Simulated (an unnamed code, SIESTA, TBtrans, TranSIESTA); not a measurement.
# Al chain with an O atom bridging one bond (relaxed at zero bias, lead layers held): electron transport, part 2 of 4

A study of how the conductance of Al chain with an O atom bridging one bond (relaxed at zero bias, lead layers held) changes with the level of theory. The current runs along the third cell vector; the first and last atoms are layers of the leads.

SIESTA 5.4.2, the unnamed code, TranSIESTA 5.4.2 and TBtrans 5.4.2; PBE, numerical atomic orbitals (DZP), PseudoDojo norm-conserving files converted to PSML; other levels are named step by step (the session's first sound run).

So far, transmission at the Fermi level: step 3 (the same cell by plane waves) 3.3e-4.

## Step 4: The electrode

This step: PBE, numerical atomic orbitals (DZP), PseudoDojo norm-conserving files converted to PSML; periodic bulk run (SIESTA 5.4.2).

System of this step: principal layer of the lead. The cell holds 4 atoms: 4 Al. Cell: a = 9.000 Å, b = 9.000 Å, c = 9.600 Å, α = 90.0°, β = 90.0°, γ = 90.0°. Vacuum lies along a and b. The structure's axis is c.

First the electrode alone: a periodic run of one principal layer, saved for the self-energies. Its Fermi level is the reference for all that follows.

File ELEC.fdf:

```
SystemLabel ELEC
NumberOfAtoms 4
NumberOfSpecies 2
%block ChemicalSpeciesLabel
  1 13 Al
  2 8 O
%endblock ChemicalSpeciesLabel
LatticeConstant 1.0 Ang
%block LatticeVectors
  9.000000 0.000000 0.000000
  0.000000 9.000000 0.000000
  0.000000 0.000000 9.600000
%endblock LatticeVectors
AtomicCoordinatesFormat Ang
%block AtomicCoordinatesAndAtomicSpecies
  4.500000 4.500000 1.200000 1
  4.500000 4.500000 3.600000 1
  4.500000 4.500000 6.000000 1
  4.500000 4.500000 8.400000 1
%endblock AtomicCoordinatesAndAtomicSpecies
XC.Functional GGA
XC.Authors PBE
PAO.BasisSize DZP
PAO.EnergyShift 0.01 Ry
PAO.SplitNorm 0.15
Mesh.Cutoff 300 Ry
ElectronicTemperature 300 K
Spin non-polarized
MaxSCFIterations 200
SCF.MustConverge true
SCF.DM.Tolerance 0.0001
SCF.H.Tolerance 0.001 eV
SCF.Mixer.Method Pulay
SCF.Mixer.Weight 0.1
SCF.Mixer.History 10
WriteMullikenPop 1
%block kgrid.MonkhorstPack
  1 0 0 0.0
  0 1 0 0.0
  0 0 32 0.0
%endblock kgrid.MonkhorstPack
Diag.ParallelOverK true
TS.HS.Save true
TS.DE.Save true
```

Run with:

```
> OMP_NUM_THREADS=1 mpirun -n 2 siesta ELEC.fdf > dzp.lead.out
```

Output:

```text
[set-up: chosen lines alone; mixer, timer, moment and ruler lines and repeats of a warning are left out throughout]
                           *  WELCOME TO SIESTA  *
reinit: Reading from file ELEC.fdf
reinit: System Label: ELEC
%block PAO.Basis                 # Define Basis set
# WARNING: This information might be incomplete!
Al                    2                    # Species label, number of l-shells
 n=3   0   2                         # n, l, Nzeta
   6.130      4.449
   1.000      1.000
 n=3   1   2 P   1                   # n, l, Nzeta, Polarization, NzetaPol
   7.969      5.883
   1.000      1.000
O                     2                    # Species label, number of l-shells
 n=2   0   2                         # n, l, Nzeta
   3.532      2.299
   1.000      1.000
 n=2   1   2 P   1                   # n, l, Nzeta, Polarization, NzetaPol
   4.300      2.782
   1.000      1.000
%endblock PAO.Basis
siesta: System type = chain
initatomlists: Number of atoms, orbitals, and projectors:      4    52    72
redata: Spin configuration                          = none
redata: Mesh Cutoff                                 =   300.0000 Ry
redata: Max. number of SCF Iter                     =      200
Total number of electrons:    12.000000
siesta: k-grid: Number of k-points = 17
Attempting to read DM from file... Failed...
InitMesh: MESH = 96 x 96 x 108 = 995328
InitMesh: Mesh cutoff (required, used) =   300.000   314.456 Ry
[...]
iscf     Eharris(eV)        E_KS(eV)     FreeEng(eV)     dDmax    Ef(eV) dHmax(eV)
   scf:    1     -243.498227     -243.576403     -243.588182  1.621173 -3.955041  0.448388
   scf:    2     -243.589379     -243.582953     -243.594729  0.003468 -3.941407  0.379863
   scf:    3     -243.617457     -243.601992     -243.613750  0.018728 -3.873687  0.027453
   scf:    4     -243.603156     -243.602618     -243.614375  0.003352 -3.914920  0.012428
   scf:    5     -243.602630     -243.602625     -243.614381  0.000445 -3.909402  0.000601
   scf:    6     -243.602625     -243.602625     -243.614381  0.000073 -3.908970  0.000008
SCF Convergence by DM+H criterion
max |DM_out - DM_in|         :     0.0000731414
max |H_out - H_in|      (eV) :     0.0000080384
SCF cycle converged after 6 iterations
[...]
siesta: E_KS(eV) =             -243.6026
[...]
Max    0.000000    constrained
[...]
siesta: Final energy (eV):
siesta:  Band Struct. =     -83.016327
siesta:       Kinetic =      80.159690
siesta:       Hartree =     146.834495
siesta:         Edftu =       0.000000
siesta:       Eso     =       0.000000
siesta:    Ext. field =       0.000000
siesta:         Exch. =     -94.309491
siesta:         Corr. =     -12.660214
siesta:     Bulk bias =       0.000000
siesta:   Exch.-corr. =    -106.969705
siesta:  Ion-electron =    -353.886549
siesta:       Ion-ion =      -9.740555
siesta:       Ekinion =       0.000000
siesta: D3 dispersion =       0.000000
siesta:         Total =    -243.602625
siesta:         Fermi =      -3.908970
[...]
WARNING: BASIS_ENTHALPY and BASIS_HARRIS_ENTHALPY files are deprecated. They will be removed in future releases.
[...]
Mulliken Atomic Populations:
Atom #   charge [q] valence [e]  Species
     1     0.000000    3.000000  Al
     2     0.000000    3.000000  Al
     3    -0.000000    3.000000  Al
     4    -0.000000    3.000000  Al
--------------------
 Total    -0.000000
[...]
Job completed
Job completed
```

Numbers from this step:

| Property | Result |
| --- | --- |
| free energy | -243.6144 eV |
| Fermi energy | -3.909 eV |
| orbitals | 52 |
| largest coupling past the next principal layer | 0 eV |

SIESTA lists orbital radii in bohr. The longest on the lead's atoms, 7.97 bohr, is 4.22 Å, so two such orbitals overlap up to 8.43 Å; the nearest atoms of layers two apart are 12.00 Å apart. The projectors of the pseudopotentials let the Hamiltonian reach a little farther than the overlap.

The open system couples each principal layer to its neighbours alone. The stored Hamiltonian has no element past the next layer.

## Step 5: The junction at zero bias, case PBE, DZP

This step: PBE, numerical atomic orbitals (DZP), PseudoDojo norm-conserving files converted to PSML; open system by non-equilibrium Green functions (TranSIESTA 5.4.2).

System of this step: Al chain with an O atom bridging one bond as built, then relaxed. The cell holds 13 atoms: 12 Al and 1 O. Cell: a = 9.000 Å, b = 9.000 Å, c = 29.000 Å, α = 90.0°, β = 90.0°, γ = 90.0°. Regions: left electrode layer, 4 atoms (4 Al); scattering region, 5 atoms (4 Al and 1 O); right electrode layer, 4 atoms (4 Al). Vacuum lies along a and b. The structure's axis is c.

Now the junction itself. A periodic cycle gives a start, then the density is found from Green functions with open boundaries, summed on a complex contour that starts below the deepest valence shell.

File DEV.fdf:

```
SystemLabel DEV
NumberOfAtoms 13
NumberOfSpecies 2
%block ChemicalSpeciesLabel
  1 13 Al
  2 8 O
%endblock ChemicalSpeciesLabel
LatticeConstant 1.0 Ang
%block LatticeVectors
  9.000000 0.000000 0.000000
  0.000000 9.000000 0.000000
  0.000000 0.000000 29.000000
%endblock LatticeVectors
AtomicCoordinatesFormat Ang
%block AtomicCoordinatesAndAtomicSpecies
  4.500000 4.500000 1.200000 1
  4.500000 4.500000 3.600000 1
  4.500000 4.500000 6.000000 1
  4.500000 4.500000 8.400000 1
  4.165775 4.500000 10.785714 1
  3.740552 4.499998 13.285010 1
  5.042047 4.499996 14.501866 2
  3.740151 4.500000 15.718018 1
  4.161304 4.500000 18.216467 1
  4.500000 4.500000 20.600000 1
  4.500000 4.500000 23.000000 1
  4.500000 4.500000 25.400000 1
  4.500000 4.500000 27.800000 1
%endblock AtomicCoordinatesAndAtomicSpecies
XC.Functional GGA
XC.Authors PBE
PAO.BasisSize DZP
PAO.EnergyShift 0.01 Ry
PAO.SplitNorm 0.15
Mesh.Cutoff 300 Ry
ElectronicTemperature 300 K
Spin non-polarized
MaxSCFIterations 200
SCF.MustConverge true
SCF.DM.Tolerance 0.002
SCF.H.Tolerance 0.03 eV
TS.SCF.DM.Tolerance 0.0001
TS.SCF.H.Tolerance 2.205e-04 Ry
SCF.Mixer.Method Pulay
SCF.Mixer.Weight 0.1
SCF.Mixer.History 10
WriteMullikenPop 1
%block kgrid.MonkhorstPack
  1 0 0 0.0
  0 1 0 0.0
  0 0 6 0.0
%endblock kgrid.MonkhorstPack
%block TS.Elecs
  Left
  Right
%endblock TS.Elecs
%block TS.Elec.Left
  HS ELEC.TSHS
  DM-init bulk
  chemical-potential Left
  semi-inf-direction -A3
  electrode-position 1
  bulk true
  Eta 0.0001 eV
  Out-of-core true
  tbt.Out-of-core false
%endblock TS.Elec.Left
%block TS.Elec.Right
  HS ELEC.TSHS
  DM-init bulk
  chemical-potential Right
  semi-inf-direction +A3
  electrode-position end -1
  bulk true
  Eta 0.0001 eV
  Out-of-core true
  tbt.Out-of-core false
%endblock TS.Elec.Right
%block TS.ChemPots
  Left
  Right
%endblock TS.ChemPots
%block TS.ChemPot.Left
  mu V/2
  contour.eq
    begin
      C-Left
      T-Left
    end
%endblock TS.ChemPot.Left
%block TS.Contour.C-Left
  part circle
  from -40.0 eV + V/2 to -10 kT + V/2
  points 25
  method g-legendre
%endblock TS.Contour.C-Left
%block TS.Contour.T-Left
  part tail
  from prev to inf
  points 10
  method g-fermi
%endblock TS.Contour.T-Left
%block TS.ChemPot.Right
  mu -V/2
  contour.eq
    begin
      C-Right
      T-Right
    end
%endblock TS.ChemPot.Right
%block TS.Contour.C-Right
  part circle
  from -40.0 eV - V/2 to -10 kT - V/2
  points 25
  method g-legendre
%endblock TS.Contour.C-Right
%block TS.Contour.T-Right
  part tail
  from prev to inf
  points 10
  method g-fermi
%endblock TS.Contour.T-Right
TS.Elecs.Neglect.Principal true
TS.Contours.Eq.Pole 2.5 eV
%block TS.Contours.nEq
  neq
%endblock TS.Contours.nEq
%block TS.Contour.nEq.neq
  part line
  from -|V|/2 - 5 kT to |V|/2 + 5 kT
  delta 0.02 eV
  method mid-rule
%endblock TS.Contour.nEq.neq
SaveElectrostaticPotential true
DM.UseSaveDM true
SolutionMethod transiesta
TS.Voltage 0 eV
TS.SCF.dQ.Converge false
TS.Contours.nEq.Eta 0.005 eV
```

Run with:

```
> OMP_NUM_THREADS=1 mpirun -n 2 siesta DEV.fdf > dzp.scf0.out
```

Output:

```text
[set-up: chosen lines alone; mixer, timer, moment and ruler lines and repeats of a warning are left out throughout]
                           *  WELCOME TO SIESTA  *
reinit: Reading from file DEV.fdf
reinit: System Label: DEV
# WARNING: This information might be incomplete!
siesta: System type = chain
initatomlists: Number of atoms, orbitals, and projectors:     13   169   229
redata: Spin configuration                          = none
redata: Mesh Cutoff                                 =   300.0000 Ry
redata: Max. number of SCF Iter                     =      200
Total number of electrons:    42.000000
siesta: k-grid: Number of k-points = 4
ts: Voltage                                         =    0.0000 Volts
ts: Electronic temperature                          =  300.000000 K
ts: Solution method                                 =    BTD
ts:           >> Electrodes <<
ts: >> Left
ts:   Semi-infinite direction for electrode         = negative wrt. E3
ts:   Chemical shift                                =    0.000000 eV
ts:   Electronic temperature                        =  300.000000 K
ts:   Bulk H, S in electrode region                 =    T
ts: >> Right
ts:   Semi-infinite direction for electrode         = positive wrt. E3
ts:   Chemical shift                                =    0.000000 eV
ts:   Electronic temperature                        =  300.000000 K
ts:   Bulk H, S in electrode region                 =    T
ts:            >> Residual contour <<
ts:    Number of poles                              =   16
ts:          >> Equilibrium contour <<
 Left principal cell is perfect!
 Right principal cell is perfect!
Attempting to read DM, EDM from TSDE file... Failed...
Attempting to read DM from file... Failed...
transiesta: Initialization run using siesta
InitMesh: MESH = 96 x 96 x 320 = 2949120
InitMesh: Mesh cutoff (required, used) =   300.000   314.456 Ry
[...]
iscf     Eharris(eV)        E_KS(eV)     FreeEng(eV)     dDmax    Ef(eV) dHmax(eV)
   scf:    1    -1168.405524    -1177.212418    -1177.279815  1.620848 -3.910628  9.872106
   scf:    2    -1156.910347    -1173.475638    -1173.539285  0.148720 -4.075386 21.419371
   scf:    3    -1183.059379    -1179.617365    -1179.680566  0.048837 -3.999529 13.327736
   scf:    4    -1182.823921    -1181.905787    -1181.970065  0.080095 -3.979694  2.739197
   scf:    5    -1181.237079    -1181.816080    -1181.880562  0.029044 -3.962747  2.304255
   scf:    6    -1182.067149    -1182.065390    -1182.129935  0.018850 -3.960771  0.900274
   scf:    7    -1182.030710    -1182.090333    -1182.156092  0.019941 -3.941323  0.564579
   scf:    8    -1182.119833    -1182.108345    -1182.174052  0.012370 -3.946502  0.364148
   scf:    9    -1182.069326    -1182.102963    -1182.168235  0.019720 -3.963768  0.437739
   scf:   10    -1182.027508    -1182.095407    -1182.161231  0.014865 -3.962177  0.508815
   scf:   11    -1182.048190    -1182.075042    -1182.141254  0.006190 -3.965685  0.928104
   scf:   12    -1182.124774    -1182.117470    -1182.183111  0.011106 -3.980375  0.060716
   scf:   13    -1182.117576    -1182.117602    -1182.183216  0.002932 -3.987814  0.045796
   scf:   14    -1182.117664    -1182.117650    -1182.183257  0.000764 -3.991330  0.011515
SCF Convergence by DM+H criterion
max |DM_out - DM_in|         :     0.0007641480
max |H_out - H_in|      (eV) :     0.0115153135
SCF cycle converged after 14 iterations
[...]
*  WELCOME TO TRANSIESTA  *
[...]
transiesta: Initializing bulk DM in electrodes.
[...]
transiesta: Charge distribution, target =     42.00000
Total charge                  [Q]  :     41.95029
Device                        [D]  :     16.63447
Left                          [E1] :    10.71241
Left                 / device [C1] :     1.30098
Right                         [E2] :    10.71241
Right                / device [C2] :     1.30244
Other                         [O]  :      1.28759
Excess charge                [dQ]  : -4.97068E-02
ts-q:         D        E1        C1        E2        C2         dQ
ts-q:    16.725    10.712     1.120    10.712     1.118 -0.325E+00
[...]
iscf     Eharris(eV)        E_KS(eV)     FreeEng(eV)     dDmax    Ef(eV) dHmax(eV)
ts-scf:    1    -1420.829622    -1424.494532    -1424.494532  0.206145 -3.991330  1.637032
ts-q:    17.472    10.712     1.355    10.712     1.351  0.890E+00
ts-scf:    2    -1433.802419    -1431.040647    -1431.040647  0.152844 -3.991330  4.877982
ts-q:    16.835    10.712     1.246    10.712     1.244  0.364E-01
ts-scf:    3    -1423.227896    -1427.587042    -1427.587042  0.073590 -3.991330  0.411054
ts-q:    16.733    10.712     1.249    10.712     1.250 -0.559E-01
ts-scf:    4    -1426.936757    -1427.279932    -1427.279932  0.023998 -3.991330  0.265153
ts-q:    16.721    10.712     1.279    10.712     1.262 -0.253E-01
ts-scf:    5    -1427.882880    -1427.584257    -1427.584257  0.029008 -3.991330  0.273558
ts-q:    16.717    10.712     1.283    10.712     1.282 -0.536E-02
ts-scf:    6    -1427.948827    -1427.768572    -1427.768572  0.018054 -3.991330  0.041936
ts-q:    16.713    10.712     1.281    10.712     1.282 -0.118E-01
ts-scf:    7    -1427.486625    -1427.628704    -1427.628704  0.010564 -3.991330  0.082960
ts-q:    16.704    10.712     1.283    10.712     1.282 -0.179E-01
ts-scf:    8    -1427.691612    -1427.660900    -1427.660900  0.003790 -3.991330  0.039219
ts-q:    16.713    10.712     1.289    10.712     1.288  0.207E-02
ts-scf:    9    -1427.945038    -1427.802001    -1427.802001  0.005163 -3.991330  0.062722
ts-q:    16.698    10.712     1.280    10.712     1.280 -0.291E-01
ts-scf:   10    -1427.294166    -1427.551524    -1427.551524  0.007086 -3.991330  0.091097
ts-q:    16.709    10.712     1.286    10.712     1.286 -0.756E-02
ts-scf:   11    -1427.888103    -1427.718702    -1427.718702  0.004563 -3.991330  0.017066
ts-q:    16.706    10.712     1.285    10.712     1.285 -0.113E-01
ts-scf:   12    -1427.674414    -1427.696833    -1427.696833  0.000490 -3.991330  0.002946
ts-q:    16.706    10.712     1.285    10.712     1.285 -0.112E-01
ts-scf:   13    -1427.697785    -1427.697307    -1427.697307  0.000061 -3.991330  0.003083
ts-q:    16.707    10.712     1.285    10.712     1.285 -0.108E-01
ts-scf:   14    -1427.701653    -1427.699445    -1427.699445  0.000051 -3.991330  0.000251
SCF Convergence by DM+H criterion
max |DM_out - DM_in|         :     0.0000514525
max |H_out - H_in|      (eV) :     0.0002512212
     Q(TS) - Q(dev)          :    -0.0107525033
SCF cycle converged after 14 iterations
[...]
siesta: E_KS(eV) =            -1181.9175
[...]
Max    0.253485    constrained
[...]
Max    0.253485    constrained
[...]
transiesta: Charge distribution, target =     42.00000
Total charge                  [Q]  :     41.98925
Device                        [D]  :     16.70688
Left                          [E1] :    10.71241
Left                 / device [C1] :     1.28510
Right                         [E2] :    10.71241
Right                / device [C2] :     1.28486
Other                         [O]  :      1.28759
Excess charge                [dQ]  : -1.07525E-02
[...]
siesta: Final energy (eV):
siesta:  Band Struct. =    -332.868555
siesta:       Kinetic =     545.107410
siesta:       Hartree =     935.327034
siesta:         Edftu =       0.000000
siesta:       Eso     =       0.000000
siesta:    Ext. field =       0.000000
siesta:         Exch. =    -391.131467
siesta:         Corr. =     -44.979108
siesta:     Bulk bias =       0.000000
siesta:   Exch.-corr. =    -436.110576
siesta:  Ion-electron =   -2310.758921
siesta:       Ion-ion =      84.517520
siesta:       Ekinion =       0.000000
siesta: D3 dispersion =       0.000000
siesta:         Total =   -1181.917532
ts:         E-dN  =       0.000000
ts:     Band Stru =    -176.408221
ts:       Kinetic =     390.321557
ts:      Ion-elec =   -2401.754981
ts:         Total =   -1427.699445
siesta:         Fermi =      -3.991330
siesta: Atomic forces (eV/Ang):
siesta:      1    0.000648    0.000000    0.001095
siesta:      2    0.005052    0.000000    0.000398
siesta:      3    0.063800    0.000000    0.035713
siesta:      4    0.160472   -0.000000    0.064508
siesta:      5   -0.246737    0.000000   -0.173310
siesta:      6    0.033276    0.000000    0.014810
siesta:      7   -0.038119    0.000002   -0.001319
siesta:      8    0.032425   -0.000000   -0.021581
siesta:      9   -0.253485   -0.000000    0.172730
siesta:     10    0.166399    0.000000   -0.057280
siesta:     11    0.064674   -0.000000   -0.035189
siesta:     12    0.005120   -0.000000    0.000098
siesta:     13    0.000655    0.000000   -0.000619
siesta: ----------------------------------------
siesta:    Tot   -0.005820    0.000001    0.000054
[...]
WARNING: BASIS_ENTHALPY and BASIS_HARRIS_ENTHALPY files are deprecated. They will be removed in future releases.
[...]
Mulliken Atomic Populations:
Atom #   charge [q] valence [e]  Species
     1     0.000000    3.000000  Al
     2    -0.000001    3.000001  Al
     3    -0.001306    3.001306  Al
     4     0.002555    2.997445  Al
     5     0.027101    2.972899  Al
     6     0.169281    2.830719  Al
     7    -0.384219    6.384219  O
     8     0.169252    2.830748  Al
     9     0.026721    2.973279  Al
    10     0.002689    2.997311  Al
    11    -0.001321    3.001321  Al
    12    -0.000001    3.000001  Al
    13    -0.000000    3.000000  Al
--------------------
 Total     0.010753
[...]
dhscf: Vacuum level (max, mean) =    0.329163   -0.154250 eV
[...]
Job completed
Job completed
```

Numbers from this step:

```
orbitals                         : 169
excess charge of the open region : -0.0108 e
```

The open region is not held to a fixed charge; it ends 0.011 electron under neutrality, which is small.

[end of part 2 of 4]

[Logs are printed without paths, hosts, clocks, repeated set-up lines and the standing remarks that a program may print on its own settings, such as how far it seeks lower states.]

[Hosts, paths, dates, database ids (printed as entryN), source tags and the programs' standing remarks are cut or masked in the printed files.]

[The hand estimate by Mott's formula is printed only where it lies within 25 % of the full integral.]
